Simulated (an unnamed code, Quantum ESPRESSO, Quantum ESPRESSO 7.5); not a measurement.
# 1T-NiSe2, layer by layer

Aim: screening, gap and ionisation potential of 1T-NiSe2 against the number of layers.

Method: plane-wave DFT, PBEsol, GBRV ultrasoft pseudopotentials (geometry by the unnamed code with PAW datasets; geometry under PBE and PBE-D3(BJ)), in Quantum ESPRESSO 7.5.

### Step 1. The starting structure

The cell holds 3 atoms: 2 Se and 1 Ni. Its edges and angles: a = 3.550 Å, b = 3.550 Å, c = 19.241 Å, α = 90.0°, β = 90.0°, γ = 120.0°. It derives from NiSe2. Vacuum lies along c.

This run has no spin polarisation, although Ni can carry a moment. A spin-polarised state was not tried and may lie lower.

### Step 2. Relaxation with the unnamed code, 1 layer

A relaxation in the unnamed code fixes the structure of this slab for the runs on it.

Contents of input.yaml:

```yaml
crystal:
  lattice:
    - [3.55, 0.0, 0.0]
    - [-1.775, 3.0743901834, 0.0]
    - [0.0, 0.0, 19.2414840322]
  atoms:
    - { symbol: Se, position: [0.6666666667, 0.3333333333, 0.4417538681] }
    - { symbol: Ni, position: [0.0, 0.0, 0.5] }
    - { symbol: Se, position: [0.3333333333, 0.6666666667, 0.5582461319] }
kpoints:
  mp_grid: { grid: [12, 12, 1] }
hamiltonian:
  xc: pbe
scf:
  occupations: { method: fermi_dirac, width: 0.05 }
  convergence: { dr2_threshold: 1.0e-08 }
efield:
  axis: 3
  dipole_correction: true
  ramp_position: 0.97
  ramp_width: 0.04
relax:
  f_tol: 0.01
  cell: { fix: [c, alpha, beta] }
output:
  write_potential: true
  write_density: true
  volumetric_format: npy
```

Command:

```bash
dft run input.yaml --threads 4 --pin off --max-ram 16384MiB --backend cpu --events-out ev --progress --plain --runs-dir out
```

Numbers of over 12 decimals in the logs are rounded to 6 here.

The log of the run:

```text
Warning: relax.cell: scf.convergence.dr2_threshold = 1e-8 eV is looser than the 3e-10 eV advised for a relaxation that steers and ends on the stress (1e-10 eV for each atom of the cell: 3). What an SCF threshold leaves in a stress goes as its square root, and in the free energy as the threshold itself, and one threshold admits the most on a small cell: [figures from the program's tests cut] Set scf.convergence.dr2_threshold to 3e-10 eV or tighter. The threshold is an SCF's pass mark: one that does not reach it within its budget of iterations ends unconverged, or closes short of it on a stop that the run arms, and scf.convergence.dr2_threshold's page says what that costs each kind of run
Engine: dft, aarch64-unknown-linux-gnu
Pseudopotentials: kind: paw
Pseudopotential: Se, paw, valence charge 16, recommended cutoff 420 eV (normal), Se.paw
Pseudopotential: Ni, paw, valence charge 18, recommended cutoff 420 eV (normal), Ni.paw
Functional definition: PBE
  parameter kappa = 0.804
  parameter beta = 0.066725
  exchange = pbe_x(kappa = kappa, mu = beta*pi^2/3)
  correlation = pbe_c(beta = beta)
Crystal: 3 atoms, lattice volume = 210.003 Å³
Basis set: ecut = 420 eV, 4067 PW (Γ), exchange–correlation on 48×48×270 points (8 copies of the dense FFT grid, shifted against one another)
Bands: 30, of which v1, the nominal top of the filled ones, is band 25 counted from 1 (24 counted from 0)
Symmetry: 6 space group operations
k-points: 19 of 144 (time reversal used)
Non-local potential: Se, projectors of the file, l = 0: 2, l = 1: 2, l = 2: 3, l = 3: 1
Non-local potential: Ni, projectors of the file, l = 0: 3, l = 1: 2, l = 2: 3, l = 3: 1
PAW form: soft (Blöchl's): semilocal exchange-correlation on the pseudo side does not see the compensation charge
PAW one-centre angular grid: Se, 590 points (default); XC on 64 Gauss nodes
PAW one-centre angular grid: Ni, 590 points (default); XC on 64 Gauss nodes
Initial density: superposition of atomic densities (neutral atoms: chi_scale 0, normalization atom), corrected by the library's trained network
Initial wavefunctions: pseudopotential atomic-orbital guess
Functional: x = pbe(κ = 0.804, μ = 0.219515), c = pbe(β = 0.066725)
SCF iter   1: F=—  HF=-16778.470826 eV  |F-HF|=—  |Δ(HF+E_count)|=         —  Δρ=4.59e-3  dr2=3.81e-2  ethr=1.77e-3  p=-0.000 e·Å  D=-4.57e-6 V/Å  ΔV_dip=0.00 eV  dr2_dipole=1.53e-7  V_vac-E_F(+/−)=4.96/4.96 eV  ⟨swp⟩=8.1  Hψ=2702  notcnv=0
efield: sawtooth ramp at fractional position 0.9700 (set: `efield.ramp_position`, or a place that a band, a saddle search or an elastic batch's reference lends), width 0.0400; the density the first Hamiltonian is built on has a dipole p = -0.000 e·Å; the dipole correction subtracts the counter field D = -4.57e-6 V/Å, which shifts the + side's vacuum level by +0.00 eV against the − side's; the planar-averaged density in the ramp window peaks in size at 1.4e-5 e/Å³
preconditioner: auto → Resta (q_TF=auto, 2.148 Å⁻¹)  ε∞=2.8  [insulator: Δε(μ)=0.393 eV  Ē_g=8.979 eV  σ=0.050 eV  W_gap=0.96  n_scr=42 (ndim 8)  ℏωp=12.0 eV  f_vac=0.711  D(μ)=0.10/eV (n_scr^D=0)  ε∞_Penn≈2.8  vacuum switching on, ρ_ref=5.8e-3 e/Å³]
SCF iter   2: F=—  HF=-16778.491286 eV  |F-HF|=—  |Δ(HF+E_count)|=   2.05e-2  Δρ=1.32e-2  dr2=2.83e-1  ethr=7.61e-5  p=0.000 e·Å  D=9.64e-5 V/Å  ΔV_dip=-0.00 eV  dr2_dipole=7.59e-7  V_vac-E_F(+/−)=4.98/4.98 eV  ⟨swp⟩=2.9  Hψ=1309  notcnv=0
preconditioner: auto → LDOS  [insulator: Δε(μ)=0.292 eV  Ē_g=9.079 eV  σ=0.050 eV  W_gap=0.90  n_scr=42 (ndim 8)  ℏωp=12.0 eV  f_vac=0.711  D(μ)=0.27/eV (n_scr^D=2)  ε∞_Penn≈2.8  β→1.0]
SCF iter   3: F=—  HF=-16778.467498 eV  |F-HF|=—  |Δ(HF+E_count)|=   2.38e-2  Δρ=2.79e-3  dr2=1.13e-2  ethr=7.61e-5  p=0.000 e·Å  D=4.31e-5 V/Å  ΔV_dip=-0.00 eV  dr2_dipole=4.08e-8  V_vac-E_F(+/−)=4.86/4.86 eV  ⟨swp⟩=3.0  Hψ=1191  notcnv=0
SCF iter   4: F=—  HF=-16778.466119 eV  |F-HF|=—  |Δ(HF+E_count)|=   1.38e-3  Δρ=2.55e-4  dr2=1.01e-4  ethr=2.26e-5  p=-0.000 e·Å  D=-1.46e-5 V/Å  ΔV_dip=0.00 eV  dr2_dipole=2.62e-8  V_vac-E_F(+/−)=4.85/4.85 eV  ⟨swp⟩=2.0  Hψ=896  notcnv=0
SCF iter   5: F=—  HF=-16778.466079 eV  |F-HF|=—  |Δ(HF+E_count)|=   3.95e-5  Δρ=5.11e-5  dr2=1.32e-5  ethr=2.03e-7  p=0.000 e·Å  D=1.30e-6 V/Å  ΔV_dip=-0.00 eV  dr2_dipole=7.19e-9  V_vac-E_F(+/−)=4.85/4.85 eV  ⟨swp⟩=3.0  Hψ=971  notcnv=0
SCF iter   6: F=—  HF=-16778.466099 eV  |F-HF|=—  |Δ(HF+E_count)|=   2.02e-5  Δρ=3.84e-5  dr2=2.98e-6  ethr=2.64e-8  p=-0.000 e·Å  D=-8.09e-6 V/Å  ΔV_dip=0.00 eV  dr2_dipole=1.56e-12  V_vac-E_F(+/−)=4.85/4.85 eV  ⟨swp⟩=2.3  Hψ=759  notcnv=0
SCF iter   7: F=—  HF=-16778.466124 eV  |F-HF|=—  |Δ(HF+E_count)|=   2.48e-5  Δρ=1.00e-5  dr2=1.86e-7  ethr=5.96e-9  p=-0.000 e·Å  D=-7.98e-6 V/Å  ΔV_dip=0.00 eV  dr2_dipole=2.16e-10  V_vac-E_F(+/−)=4.85/4.85 eV  ⟨swp⟩=1.6  Hψ=620  notcnv=0
SCF iter   8: F=-16778.466124 eV  HF=-16778.466124 eV  |F-HF|=2.38e-9  |Δ(HF+E_count)|=   2.05e-8  Δρ=6.30e-7  dr2=9.79e-10  ethr=2.00e-11  p=-0.000 e·Å  D=-9.70e-6 V/Å  ΔV_dip=0.00 eV  dr2_dipole=1.62e-11  V_vac-E_F(+/−)=4.85/4.85 eV  ⟨swp⟩=8.1  Hψ=4446  notcnv=0
SCF 1 converged in 8 iterations: F = -16778.466124 eV  dr2 = 9.79e-10
  greatest PAW one-centre occupation: 1.000 electrons in one spin orbital (limit 2), on the Ni atom at site 1 (counted from 0), in its partial waves of l = 1
relax step   1: F+E_penalty+E_count = -16778.46612399 eV  Δ(F+E_penalty+E_count) = +0.000e0 eV  max|allowed force component| = 1.321e0 eV/Å  Δτ_max = 0.0000 Å  P = +1.825 GPa  Ω = 210.003 Å³  fix = [c, alpha, beta]  reactions: c +2.259 GPa  (8 SCF iters, accepted)
Crystal: 3 atoms, lattice volume = 204.711 Å³
Basis set: ecut = 420 eV, 3971 PW (Γ), exchange–correlation on 48×48×270 points (8 copies of the dense FFT grid, shifted against one another)
Initial density: handed on by an earlier stage of this run
Initial wavefunctions: those handed on with the density
iter 1 solved again at ethr=9.70e-5 eV; its pass at ethr=3.10e-3 eV (dr2=4.85e-2 eV) is discarded
SCF iter   1: F=—  HF=-16778.616003 eV  |F-HF|=—  |Δ(HF+E_count)|=         —  Δρ=7.56e-3  dr2=4.99e-2  ethr=9.70e-5  p=-0.000 e·Å  D=-1.06e-5 V/Å  ΔV_dip=0.00 eV  dr2_dipole=2.22e-11  V_vac-E_F(+/−)=4.98/4.98 eV  ⟨swp⟩=1.8  Hψ=3254  notcnv=0
[...]
SCF iter   4: F=—  HF=-16778.613504 eV  |F-HF|=—  |Δ(HF+E_count)|=   9.46e-5  Δρ=1.76e-4  dr2=4.09e-5  ethr=9.22e-7  p=-0.000 e·Å  D=-1.66e-5 V/Å  ΔV_dip=0.00 eV  dr2_dipole=1.54e-10  V_vac-E_F(+/−)=4.93/4.93 eV  ⟨swp⟩=2.0  Hψ=752  notcnv=0
SCF iter   5: F=—  HF=-16778.613502 eV  |F-HF|=—  |Δ(HF+E_count)|=   2.14e-6  Δρ=2.09e-5  dr2=2.93e-7  ethr=8.18e-8  p=-0.000 e·Å  D=-1.94e-5 V/Å  ΔV_dip=0.00 eV  dr2_dipole=3.32e-10  V_vac-E_F(+/−)=4.94/4.94 eV  ⟨swp⟩=2.0  Hψ=708  notcnv=0
SCF iter   6: F=—  HF=-16778.613527 eV  |F-HF|=—  |Δ(HF+E_count)|=   2.57e-5  Δρ=2.74e-6  dr2=2.08e-8  ethr=5.86e-10  p=-0.000 e·Å  D=-1.20e-5 V/Å  ΔV_dip=0.00 eV  dr2_dipole=3.14e-9  V_vac-E_F(+/−)=4.94/4.94 eV  ⟨swp⟩=2.1  Hψ=839  notcnv=0
SCF iter   7: F=—  HF=-16778.613527 eV  |F-HF|=—  |Δ(HF+E_count)|=   1.30e-8  Δρ=1.81e-6  dr2=2.74e-8  ethr=2.00e-11  p=-0.000 e·Å  D=-2.51e-5 V/Å  ΔV_dip=0.00 eV  dr2_dipole=6.12e-9  V_vac-E_F(+/−)=4.94/4.94 eV  ⟨swp⟩=9.1  Hψ=3930  notcnv=0
SCF iter   8: F=-16778.613527 eV  HF=-16778.613527 eV  |F-HF|=3.38e-9  |Δ(HF+E_count)|=  5.68e-10  Δρ=1.55e-6  dr2=4.06e-9  ethr=2.00e-11  p=-0.000 e·Å  D=-1.64e-5 V/Å  ΔV_dip=0.00 eV  dr2_dipole=1.28e-10  V_vac-E_F(+/−)=4.94/4.94 eV  ⟨swp⟩=7.2  Hψ=3531  notcnv=0
SCF 3 converged in 8 iterations: F = -16778.613527 eV  dr2 = 4.06e-9
relax step   3: F+E_penalty+E_count = -16778.61352742 eV  Δ(F+E_penalty+E_count) = -3.977e-3 eV  max|allowed force component| = 7.978e-4 eV/Å  Δτ_max = 0.0161 Å  P = +0.085 GPa  Ω = 207.148 Å³  energy of the carried Pulay correction = +1.158e-4 eV  fix = [c, alpha, beta]  reactions: c +0.002 GPa  (8 SCF iters, accepted)
[...]
relax step   4: F+E_penalty+E_count = -16778.61394522 eV  Δ(F+E_penalty+E_count) = -4.178e-4 eV  max|allowed force component| = 7.805e-3 eV/Å  Δτ_max = 0.0059 Å  P = +0.010 GPa  Ω = 208.383 Å³  energy of the carried Pulay correction = +6.554e-5 eV  fix = [c, alpha, beta]  reactions: c +0.016 GPa  (8 SCF iters, accepted)
Initial wavefunctions: pseudopotential atomic-orbital guess (no wavefunctions were taken with the density)
iter 1 solved again at ethr=3.75e-7 eV; its pass at ethr=3.10e-3 eV (dr2=1.87e-4 eV) is discarded
SCF iter   1: F=—  HF=-16778.613862 eV  |F-HF|=—  |Δ(HF+E_count)|=         —  Δρ=3.47e-6  dr2=1.12e-8  ethr=3.75e-7  p=-0.000 e·Å  D=-1.88e-5 V/Å  ΔV_dip=0.00 eV  dr2_dipole=5.04e-13  V_vac-E_F(+/−)=4.95/4.95 eV  ⟨swp⟩=3.9  Hψ=4187  notcnv=0
efield: sawtooth ramp at fractional position 0.9700 (set: `efield.ramp_position`, or a place that a band, a saddle search or an elastic batch's reference lends), width 0.0400; the density the first Hamiltonian is built on has a dipole p = -0.000 e·Å; the dipole correction subtracts the counter field D = -1.88e-5 V/Å, which shifts the + side's vacuum level by +0.00 eV against the − side's; the planar-averaged density in the ramp window peaks in size at 1.9e-5 e/Å³
eigensolver tolerance schedule: the retry pair's looser diagonalisation over-reported the residual by 16788.14 of it (diagonalisation noise at an unbounded share of the residual, at the tolerance the schedule requests for it); recorded, not acted on — ethr = c·dr2/N_el stays at c = 1.0e-1
preconditioner: auto → LDOS  [insulator: Δε(μ)=0.241 eV  Ē_g=8.756 eV  σ=0.050 eV  W_gap=0.79  n_scr=30 (ndim 8)  ℏωp=12.1 eV  f_vac=0.699  D(μ)=0.24/eV (n_scr^D=2)  ε∞_Penn≈2.9  β→1.0]
SCF iter   2: F=—  HF=-16778.613893 eV  |F-HF|=—  |Δ(HF+E_count)|=   3.03e-5  Δρ=1.56e-5  dr2=3.01e-7  ethr=2.23e-11  p=-0.000 e·Å  D=-1.83e-5 V/Å  ΔV_dip=0.00 eV  dr2_dipole=5.13e-12  V_vac-E_F(+/−)=4.95/4.95 eV  ⟨swp⟩=4.3  Hψ=1758  notcnv=0
SCF iter   3: F=—  HF=-16778.613893 eV  |F-HF|=—  |Δ(HF+E_count)|=   7.21e-8  Δρ=1.01e-5  dr2=1.92e-7  ethr=2.23e-11  p=-0.000 e·Å  D=-1.87e-5 V/Å  ΔV_dip=0.00 eV  dr2_dipole=3.02e-13  V_vac-E_F(+/−)=4.95/4.95 eV  ⟨swp⟩=3.0  Hψ=1173  notcnv=0
SCF iter   4: F=-16778.613893 eV  HF=-16778.613893 eV  |F-HF|=3.23e-9  |Δ(HF+E_count)|=   2.02e-8  Δρ=6.82e-7  dr2=1.11e-9  ethr=2.00e-11  p=-0.000 e·Å  D=-1.87e-5 V/Å  ΔV_dip=0.00 eV  dr2_dipole=8.62e-14  V_vac-E_F(+/−)=4.95/4.95 eV  ⟨swp⟩=8.7  Hψ=4299  notcnv=0
SCF 5 converged in 4 iterations: F = -16778.613893 eV  dr2 = 1.11e-9
relax step   5: F+E_penalty+E_count = -16778.61389275 eV  Δ(F+E_penalty+E_count) = +5.247e-5 eV  max|allowed force component| = 7.839e-3 eV/Å  Δτ_max = 0.0000 Å  P = +0.009 GPa  Ω = 208.383 Å³  fix = [c, alpha, beta]  reactions: c +0.015 GPa  stress off target by 6.70e-3 GPa on what of the cell is left free  SCF on the basis re-selected at this cell (its energy is not comparable with the rows above)  (4 SCF iters)
basis re-selected at this cell: Δ(F+E_penalty+E_count) = +5.247e-5 eV, ΔP = -0.001 GPa vs the last step (what re-selecting the basis moved, of the pressure what is left beyond the Pulay correction that the steps carried, after the strain that the cell walked since its last selection, with what the two solves' SCF thresholds leave and, on support functions, any second-order correction that the steps lacked; it is no m [...]
SCF converged after 4 iterations
Free energy (F): -16778.613893 eV
Harris-Foulkes:  -16778.613893 eV  (|F-HF|=3.23e-9)
Internal energy: -16778.611193 eV  (E = F + TS)
E sigma→0 (E₀):  -16778.612543 eV
Entropy (-TS):   -0.002699 eV (-0.900 meV/atom)
Fermi energy:    -0.589775 eV
Dipole field:    D = -0.000018 V/Å  (p = -0.000021 e·Å, saw-weighted, corrected)
Work function:   Φ+ = 4.9499 eV   Φ− = 4.9496 eV
Levels:          The Fermi level and band energies are counted from a zero that moves with the ramp; work functions are not
--- Per-component energies (eV) ---
  E_band       = -1692.614653
  E_kinetic    = 517.778197
  E_local      = -51936.268546  (includes V_loc(G=0)·N_el)
  E_nonlocal   = -556.346517
  E_hartree    = 25336.791597
  E_xc         = -292.514461
  E_vxc        = -304.769222  (∫ρ·V_xc dr)
  E_paw        = -5451.892736  (= ΣΔE_a)
  E_vpaw       = -86.592519  (= ΣTr[D̂ρ^β])
  E_aug_tail   = -0.000665  (compensation charges beyond the density's cutoff)
  E_efield     = 0.000000  (sawtooth field / dipole correction)
  E_vefield    = 0.000177  (∫n·V_field dr)
  E_ewald      = 15603.841937
  E_smearing   = -0.002699  (= −TS)
  E_closure    = -0.000000  (closes the sum)
  Σ components = -16778.613893   (vs F -16778.613893, Δ=0.00e0)
--- Forces (eV/Å), atoms counted from 1 ---
  atom   1  Se    -0.00000000     0.00000000    -0.00783585
  atom   2  Ni     0.00000000     0.00000000    -0.00000379
  atom   3  Se     0.00000000     0.00000000     0.00783935
  max |Σ_I F_I| component: 2.91e-7 eV/Å
--- Stress (GPa, compression-positive) ---
        0.006696       0.000000       0.000000
       -0.000000       0.006696       0.000000
       -0.000000       0.000000       0.015061
  P = ⅓ Tr σ = 0.0095 GPa (0.095 kbar)
--- Band table (eV; the first three rows and the last of 19) ---
  k-point 0: bands = [... 21 lower, -2.2854, -1.5535, -0.6664, -0.6664, 0.8906, 0.8906, 3.6122, 4.0106, ... 1 higher]
  k-point 1: bands = [... 21 lower, -2.3727, -1.4293, -1.0413, -0.7851, 0.5011, 0.8543, 3.7751, 4.1202, ... 1 higher]
  k-point 2: bands = [... 21 lower, -2.6241, -1.6578, -1.1194, -1.1166, -0.2600, 0.7902, 4.1446, 4.3876, ... 1 higher]
  k-point 18: bands = [... 21 lower, -3.6662, -2.9500, -2.3078, -2.3078, -0.1367, -0.1367, 5.4082, 7.0746, ... 1 higher]
--- Relaxed structure (4 steps of the walk, 4 accepted, 1 SCFs on fresh bases) ---
  F+E_penalty+E_count = -16778.61389275 eV   max|allowed force component| = 7.839e-3 eV/Å   (the final SCF, on the basis selected at the relaxed cell)
  cell:  # Å, volume = 208.3831 Å³
    - [3.536280, -5.077501026767213e-19, 0]
    - [-1.768140, 3.062508, 0]
    - [0, 0, 19.2414840322]
  atoms:
    - { symbol: Se, position: [0.666667, 0.333333, 0.435450] }
    - { symbol: Ni, position: [0, 0, 0.500000] }
    - { symbol: Se, position: [0.333333, 0.666667, 0.564550] }
```

The job ended after 14 s (4 threads of Arm Neoverse V1, shared host; peak memory 0.54 GiB; 54 s of CPU time).

Relaxation path:

| step | energy less that of the first step (eV) | largest force component (eV/Å) | pressure (GPa) | volume (Å³) |
| --- | --- | --- | --- | --- |
| 1 | 0.0000 | 1.3207 | 1.82 | 210.00 |
| 2 | -0.1434 | 0.0492 | 0.17 | 204.71 |
| 3 | -0.1474 | 0.0008 | 0.09 | 207.15 |
| 4 | -0.1478 | 0.0078 | 0.01 | 208.38 |
| 5* | -0.1478 | 0.0078 | 0.01 | 208.38 |

Relaxation steps marked * repeat the geometry before them on a plane-wave basis chosen anew for their cell, so energy and pressure can jump there.

Forces are held to the 6 operations that the run works with; a distortion that breaks them can't arise in this run.

| cell as run | before | after | change |
| --- | --- | --- | --- |
| a (Å) | 3.550 | 3.536 | -0.4 % |
| b (Å) | 3.550 | 3.536 | -0.4 % |

The atoms that moved most (Å, along periodic axes as changes of fractional coordinates times the final cell, across vacuum about the mean position):

| atom | dx | dy | dz | length |
| --- | --- | --- | --- | --- |
| Se1 | 0.000 | 0.000 | -0.121 | 0.121 |
| Se3 | 0.000 | 0.000 | 0.121 | 0.121 |

The relaxed structure:

```xyz
3
Lattice="3.5363 0.0000 0.0000 -1.7681 3.0625 0.0000 0.0000 0.0000 19.2415" Properties=species:S:1:pos:R:3
Se    1.7681    1.0208    8.3787
Ni    0.0000    0.0000    9.6207
Se    0.0000    2.0417   10.8628
```

Read from the output:

| Property | Result |
| --- | --- |
| free energy | -16778.6139 eV |
| energy at zero smearing | -16778.6125 eV |
| smearing term TS | 0.002699 eV |
| Fermi energy | -0.5898 eV |
| gap by band count | 0.2415 eV |
| symmetry operations | 6 |
| dipole along the normal | -2.11e-5 e·Å |
| vacuum level at the upper face over a Fermi level inside the gap | 4.950 eV |
| vacuum level at the lower face over a Fermi level inside the gap | 4.950 eV |

(Part 1 of 9 ends here.)

[Logs are printed without paths, hosts, clocks, repeated set-up lines and the standing remarks that a program may print on its own settings, such as how far it seeks lower states.]

[Hosts, paths, dates, database ids (printed as entryN), source tags and the programs' standing remarks are cut or masked in the printed files.]

[Maps of the electrostatic potential energy from the unnamed code leave out the sawtooth potential of an applied field or a dipole correction, so their vacuum need not be flat; planar profiles and work functions include it.]
